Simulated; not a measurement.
Consider PtBr2 (1T sheet).

The cell holds 3 atoms: 1 Pt and 2 Br. Cell: a = 3.796 Å, b = 3.796 Å, c = 30.324 Å, α = 90.0°, β = 90.0°, γ = 120.0°. Vacuum lies along c.

```
Pt Br
1.0
     0.00000   -2.68434    2.68434
     2.68434    0.00000   -2.68434
    17.50741   17.50741   17.50741
Pt Br
1 2
Direct
  0.00000 0.00000 0.31760
  0.33333 0.66667 0.36404
  0.66667 0.33333 0.27117
```

The structure was relaxed with PBEsol. The structure was generated from a model, not taken from a measurement. The runs that relaxed it are not among those shown. The program's search for lower electronic states was switched off, so nothing shows that the state found is the lowest. Spin-orbit coupling is left out unless a run names it. PAW set soft_2, made with PBE.

A constrained-RPA run (non-magnetic PBEsol; Pt eg, bands v1 to c1, 6×6×1 mesh, medium accuracy) builds 2 functions on bands 0.81 eV wide, with 2.0 electrons in the window. The bare on-site interaction is 8.4 eV and the bare J 0.41 eV.

What U and J survive the screening?

On the Pt eg shell, U = 2.57 eV (31 % of the bare value), U′ = 2.13 eV, J = 0.22 eV.

The parent state is non-magnetic and the interaction static (zero frequency); U depends on the window and the orbitals, so it belongs to this model alone. Spin-orbit coupling, which is strong for atoms this heavy, is left out.

Cost of the run (SCF and constrained RPA, PBEsol, PtBr2, 3 atoms, k-mesh 6×6×1, cutoff 420 eV, screening k-mesh 6×6×1): 57 s of wall time on 8 threads of Arm Neoverse V2, shared host.

[Paths, hosts, dates, memory and timing lines, banners, echoed tables and standing remarks are left out of the program output.]

[Logs are printed without paths, hosts, clocks, repeated set-up lines and the standing remarks that a program may print on its own settings, such as how far it seeks lower states.]

[Runs of the session that timed out or met a known fault of the program may be left out.]

[Hosts, paths, dates, database ids (printed as entryN), source tags and the programs' standing remarks are cut or masked in the printed files.]
